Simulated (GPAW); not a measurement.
**Near-edge structure at the P K edge of zinc-blende (GaP)₁₋ₓ(InP)ₓ at x = 0**

Aim: the P K edge in zinc-blende (GaP)₁₋ₓ(InP)ₓ at x = 0, one member of a composition series.

Method: X-ray absorption from dipole matrix elements to empty bands, plane-wave PAW LDA, in GPAW 26.7.0.

**1. Starting point**

The structure is cubic, space group F-43m (No. 216). Conventional cell: a = 5.451 Å, b = 5.451 Å, c = 5.451 Å, α = 90.00°, β = 90.00°, γ = 90.00°. Ga has 4 P at 2.36 Å nearest. P has 4 Ga at 2.36 Å nearest. 16-atom zinc-blende cell, 0 of 8 Ga sites taken by In at random, lattice constants typed for the ends and interpolated (Vegard). Farther neighbours are not listed.

Structure file:

```cif
data_structure
_symmetry_space_group_name_H-M 'F-43m'
_symmetry_Int_Tables_number 216
_cell_length_a 5.4510
_cell_length_b 5.4510
_cell_length_c 5.4510
_cell_angle_alpha 90.000
_cell_angle_beta 90.000
_cell_angle_gamma 90.000
_cell_volume 161.97
loop_
_atom_site_label
_atom_site_type_symbol
_atom_site_symmetry_multiplicity
_atom_site_Wyckoff_symbol
_atom_site_fract_x
_atom_site_fract_y
_atom_site_fract_z
_atom_site_occupancy
Ga1 Ga 4 a 0.00000 0.00000 0.00000 1
P1 P 4 c 0.25000 0.75000 0.75000 1
```

**2. The field without a hole**

A plain self-consistent run shows whether there is a gap, which decides the set-up of the core-hole run.

File scf.py:

```python
import numpy as np
from ase import Atoms
from ase.parallel import parprint, paropen
from gpaw import GPAW, PW, FermiDirac, Mixer, MixerDif, setup_paths
from gpaw.test import gen
setup_paths.insert(0, '.')
gen('P', name='nch1s', xcname='LDA', corehole=(1, 0, 0), write_xml=True)
from gpaw.mpi import world
world.barrier()

atoms = Atoms('GaPGaPGaPGaPGaPGaPGaPGaP',
    cell=[[0, 5.451, 5.451],
     [5.451, 0, 5.451],
     [5.451, 5.451, 0]],
    scaled_positions=[[0, 0, 0],
     [0.125, 0.125, 0.125],
     [0, 0, 0.5],
     [0.125, 0.125, 0.625],
     [0, 0.5, 0],
     [0.125, 0.625, 0.125],
     [0, 0.5, 0.5],
     [0.125, 0.625, 0.625],
     [0.5, 0, 0],
     [0.625, 0.125, 0.125],
     [0.5, 0, 0.5],
     [0.625, 0.125, 0.625],
     [0.5, 0.5, 0],
     [0.625, 0.625, 0.125],
     [0.5, 0.5, 0.5],
     [0.625, 0.625, 0.625]],
    pbc=True)
atoms.calc = calc = GPAW(legacy_gpaw=True, mode=PW(400, force_complex_dtype=True), xc='LDA', setups={1: 'nch1s'},
    kpts={'size': (4, 4, 4), 'gamma': True}, occupations=FermiDirac(0.05),
    charge=0, mixer=Mixer(0.1, 5, 50), maxiter=150,
    convergence={'density': 0.0001, 'eigenstates': 1e-6}, txt='scf.txt')
energy = atoms.get_potential_energy() + calc.get_reference_energy()
ef = calc.get_fermi_level()
out = dict(energy=energy, fermi=ef, forces=atoms.get_forces().tolist())
parprint(f'all-electron energy {energy:.4f} eV, Fermi level {ef:.4f} eV')
ev = np.array([[calc.get_eigenvalues(k, s) for k in range(len(calc.get_ibz_k_points()))] for s in range(calc.get_number_of_spins())])
out['homo'], out['lumo'], out['counts'] = ev[ev < ef].max(), ev[ev > ef].min(), sorted(set((ev < ef).sum((0, 2)).tolist()))
out['filled'] = (ev[:, 0] < ef).sum(1).tolist()
import json
with paropen('out.json', 'w') as f:
    json.dump(out, f)
```

The run is started by

```
$ OMP_NUM_THREADS=1 mpirun -n 4 gpaw python scf.py
```

Numbers of over 12 decimals in the logs are rounded to 6 here.

The log of the run:

```text
Input parameters:
  convergence: {density: 0.0001,
                eigenstates: 1e-06}
  kpts: {gamma: True,
         size: (4, 4, 4)}
  maxiter: 150
  mixer: {backend: pulay,
          beta: 0.1,
          method: separate,
          nmaxold: 5,
          weight: 50}
  mode: {ecut: 400.0,
         force_complex_dtype: True,
         name: pw}
  occupations: {fixmagmom: False,
                name: fermi-dirac,
                width: 0.05}
  setups: {1: nch1s}

Initialize ...

[... PAW data sets ...]

Reference energy: -496645.295285  # eV

Spin-paired calculation

[... convergence settings ...]
Symmetries present (total): 6
  [... symmetry matrices ...]

64 k-points: 4 x 4 x 4 Monkhorst-Pack grid + [1/8,1/8,1/8]
13 k-points in the irreducible part of the Brillouin zone
       k-points in crystal coordinates                weights
   0:     0.00000000    0.00000000    0.00000000          1/64
   1:     0.25000000    0.00000000   -0.25000000          6/64
   2:     0.25000000    0.00000000    0.00000000          6/64
   3:     0.25000000    0.25000000   -0.25000000          6/64
   4:     0.25000000    0.25000000    0.00000000          6/64
   5:     0.25000000    0.25000000    0.25000000          2/64
   6:     0.50000000    0.00000000    0.00000000          3/64
   7:     0.50000000    0.25000000   -0.25000000          6/64
   8:     0.50000000    0.25000000    0.00000000         12/64
   9:     0.50000000    0.25000000    0.25000000          6/64
          ...
  12:     0.50000000    0.50000000    0.50000000          1/64

Wave functions: Plane wave expansion
  Cutoff energy: 400.000 eV
  Number of coefficients (min, max): 5862, 5961
  Pulay-stress correction: 0.000000 eV/Ang^3 (de/decut=0.000000)
  Using FFTW library
  Wavefunction extrapolation:
    Improved wavefunction reuse through dual PAW basis

Occupation numbers: Fermi-Dirac:
  width: 0.0500  # eV

Eigensolver
   Davidson(niter=2)

Densities:
  Coarse grid: 36*36*36 grid
  Fine grid: 72*72*72 grid
  Total Charge: 0.000000

Density mixing:
  Method: separate
  Backend: pulay
  Linear mixing parameter: 0.1
  old densities: 5
  Width of damping distribution: 1.1
  Damping of long wavelength oscillations: 50

[... Hamiltonian set-up ...]
Number of atoms: 16
Number of atomic orbitals: 64
Number of bands in calculation: 43
Number of valence electrons: 64
Bands to converge: occupied

... initialized

Initializing position-dependent things.

Density initialized from atomic densities
Creating initial wave functions:
  43 bands from LCAO basis set

                             P
                    P
                        Ga
                      P
                Ga
             P    Ga       P

         Ga       P    Ga
                    P
              Ga
            P
                Ga
       Ga

Atomic positions and initial magnetic moments

Positions:
   0 Ga     0.000000    0.000000    0.000000    ( 0.0000,  0.0000,  0.0000)
   1 P      1.362750    1.362750    1.362750    ( 0.0000,  0.0000,  0.0000)
   2 Ga     2.725500    2.725500    0.000000    ( 0.0000,  0.0000,  0.0000)
   3 P      4.088250    4.088250    1.362750    ( 0.0000,  0.0000,  0.0000)
   4 Ga     2.725500    0.000000    2.725500    ( 0.0000,  0.0000,  0.0000)
   5 P      4.088250    1.362750    4.088250    ( 0.0000,  0.0000,  0.0000)
   6 Ga     5.451000    2.725500    2.725500    ( 0.0000,  0.0000,  0.0000)
[...]
13 P      4.088250    4.088250    6.813750    ( 0.0000,  0.0000,  0.0000)
  14 Ga     5.451000    5.451000    5.451000    ( 0.0000,  0.0000,  0.0000)
  15 P      6.813750    6.813750    6.813750    ( 0.0000,  0.0000,  0.0000)

Unit cell:
           periodic     x           y           z      points  spacing
  1. axis:    yes    0.000000    5.451000    5.451000    36     0.1748
  2. axis:    yes    5.451000    0.000000    5.451000    36     0.1748
  3. axis:    yes    5.451000    5.451000    0.000000    36     0.1748

  Lengths:   7.708878   7.708878   7.708878
  Angles:   60.000000  60.000000  60.000000

Effective grid spacing dv^(1/3) = 0.1908

iter:   1   -84.482556
iter:   2   -84.009593   -1.59  -0.82
iter:   3   -83.017166   -1.41  -0.88
iter:   4   -82.946356   -2.91  -1.34
iter:   5   -82.942667   -2.17  -1.42
iter:   6   -82.903368   -2.65  -1.75
iter:   7   -82.910608   -3.41  -1.97
iter:   8   -82.882692c  -3.30  -1.91
iter:   9   -82.882786c  -4.37  -2.98
iter:  10   -82.883152c  -4.67  -3.38
iter:  11   -82.882819c  -5.36  -2.88
iter:  12   -82.882949c  -5.75  -3.70
iter:  13   -82.882815c  -5.44  -3.07
iter:  14   -82.882815c  -7.06c -3.99
iter:  15   -82.882815c  -8.00c -4.19c

Converged after 15 iterations.

Dipole moment: (-24.417081, -24.417081, -24.417081) |e|*Ang

Energy contributions relative to reference atoms: (reference = -496645.295285)

Kinetic:       +193.476746
Potential:     -171.275417
External:        +0.000000
XC:            -105.173536
Entropy (-ST):   -0.000000
Local:           +0.089391
SIC:             +0.000000
--------------------------
Free energy:    -82.882815
Extrapolated:   -82.882815

Showing only first 2 kpts
 Kpt  Band  Eigenvalues  Occupancy
  0    30      4.70767    2.00000
  0    31      4.70767    2.00000
  0    32      6.22218    0.00000
  0    33      6.22218    0.00000

  1    30      3.33508    2.00000
  1    31      4.43815    2.00000
  1    32      6.77963    0.00000
  1    33      7.35122    0.00000

Fermi level: 5.43526

Gap: 1.515 eV
Transition (v -> c):
  (s=0, k=0, n=31, [0.00, 0.00, 0.00]) -> (s=0, k=0, n=32, [0.00, 0.00, 0.00])
No difference between direct/indirect transitions

Forces in eV/Ang:
  0 Ga   -0.00005   -0.00005   -0.00005
  1 P     0.00014    0.00014    0.00014
  2 Ga    0.00004    0.00004    0.00000
  3 P    -0.00010   -0.00010   -0.00009
  4 Ga    0.00004    0.00000    0.00004
  5 P    -0.00010   -0.00009   -0.00010
  6 Ga   -0.00003   -0.00003   -0.00003
[...]
13 P     0.00006    0.00006    0.00017
 14 Ga    0.00002    0.00002    0.00002
 15 P    -0.00004   -0.00004   -0.00004
Scalar-relativistic atomic LDA calculation for P (Phosphorus, Z=15)
Core hole in 1s state (1s occupation: 2.0)
450 radial gridpoints.
|------------------------------------------------|
|------------------------------------------------|
[... the atom generator's iteration count ...]

Energy contributions:
-------------------------
Kinetic:     +341.479749
XC:           -21.839194
Potential:   -660.402537
-------------------------
Total:       -340.761981

state      eigenvalue         ekin         rmax
-----------------------------------------------
1s^2.0 :   -76.281580   106.327718        0.068
2s^2.0 :    -6.362337    15.621703        0.420
2p^6.0 :    -4.575935    14.804944        0.354
3s^2.0 :    -0.515028     2.181743        1.565
3p^3.0 :    -0.205646     1.462587        1.827
-----------------------------------------------
(units: Bohr and Hartree)

Generating PAW setup
Kinetic energy of the core from tauc = 333.550059
Cutoffs:
rc(s)=1.800
rc(p)=1.800
rc(d)=1.800
rc(vbar)=1.620
rc(comp)=1.800
rc(nct)=1.800

Kinetic energy of the core states: 332.728503
Charge: 0.0
Core electrons: 10.0
Valence electrons: 5.0
Pseudo-core charge: 0.181656
Shape function alpha=3.086
Pseudo-electron charge 5.454854
state    eigenvalue         norm
--------------------------------
3s(2) :    -0.515028     1.126397
*s    :     0.484972
3p(3) :    -0.205646     1.006802
*p    :     0.794354
*d    :     0.000000
--------------------------------

Diagonalizing with gridspacing h=0.050

state   all-electron     PAW
-------------------------------
3s:      -0.515028    -0.515337
3p:      -0.205646    -0.205904
*d:                    0.038554
*f:                    0.072541
-------------------------------
all-electron energy -496728.1781 eV, Fermi level 5.4353 eV
```

Wall time 27 s (4 MPI ranks of Arm Neoverse V2, shared host); peak memory 0.29 GiB; 1.8 min of CPU time.

The mesh shows a gap of 1.51 eV. The excited electron is kept all the same, so that all members of the series, with or without a gap, are treated alike.

**3. Reference energy of the cell**

The photon energy needs a difference of total energies, so the cell and mesh of the coming hole run are first run without a hole.

scf.py: that of step 2 with these lines changed.

```diff
@@ -32,3 +32,3 @@
 atoms.calc = calc = GPAW(legacy_gpaw=True, mode=PW(400, force_complex_dtype=True), xc='LDA', setups={1: 'nch1s'},
-    kpts={'size': (4, 4, 4), 'gamma': True}, occupations=FermiDirac(0.05),
+    kpts={'size': (3, 3, 3), 'gamma': True}, occupations=FermiDirac(0.02),
     charge=0, mixer=Mixer(0.1, 5, 50), maxiter=150,
```

The log of the run:

```text
Input parameters:
  convergence: {density: 0.0001,
                eigenstates: 1e-06}
  kpts: {gamma: True,
         size: (3, 3, 3)}
  maxiter: 150
  mixer: {backend: pulay,
          beta: 0.1,
          method: separate,
          nmaxold: 5,
          weight: 50}
  mode: {ecut: 400.0,
         force_complex_dtype: True,
         name: pw}
  occupations: {fixmagmom: False,
                name: fermi-dirac,
[...]
3s(2) :    -0.515028     1.126397
*s    :     0.484972
3p(3) :    -0.205646     1.006802
*p    :     0.794354
*d    :     0.000000
--------------------------------

Diagonalizing with gridspacing h=0.050

state   all-electron     PAW
-------------------------------
3s:      -0.515028    -0.515337
3p:      -0.205646    -0.205904
*d:                    0.038554
*f:                    0.072541
-------------------------------
all-electron energy -496728.0558 eV, Fermi level 5.2194 eV
[key lines of the parts left out:]
Converged after 15 iterations.
Dipole moment: (-24.382461, -24.382461, -24.382461) |e|*Ang
Free energy:    -82.760474
Fermi level: 5.21938
```

The job ended after 13 s (4 MPI ranks; peak memory 0.24 GiB; 51 s of CPU time).

Reference energy: -496728.056 eV with the cores included.

(Part 1 of 2 ends here.)

[Banner, clock and machine lines of the logs are left out without a mark of their own.]

[Logs are printed without paths, hosts, clocks, repeated set-up lines and the standing remarks that a program may print on its own settings, such as how far it seeks lower states.]

[Hosts, paths, dates, database ids (printed as entryN), source tags and the programs' standing remarks are cut or masked in the printed files.]

[Lists of maxima count a maximum above −3 eV only where it reaches 4 % of the highest in the window and stands out from its surroundings by 2 % of it (1.5 % where it reaches 55 %); shoulders and weaker maxima are passed over, and of the rest the first, up to two pre-edge ones and the few strongest are named.]
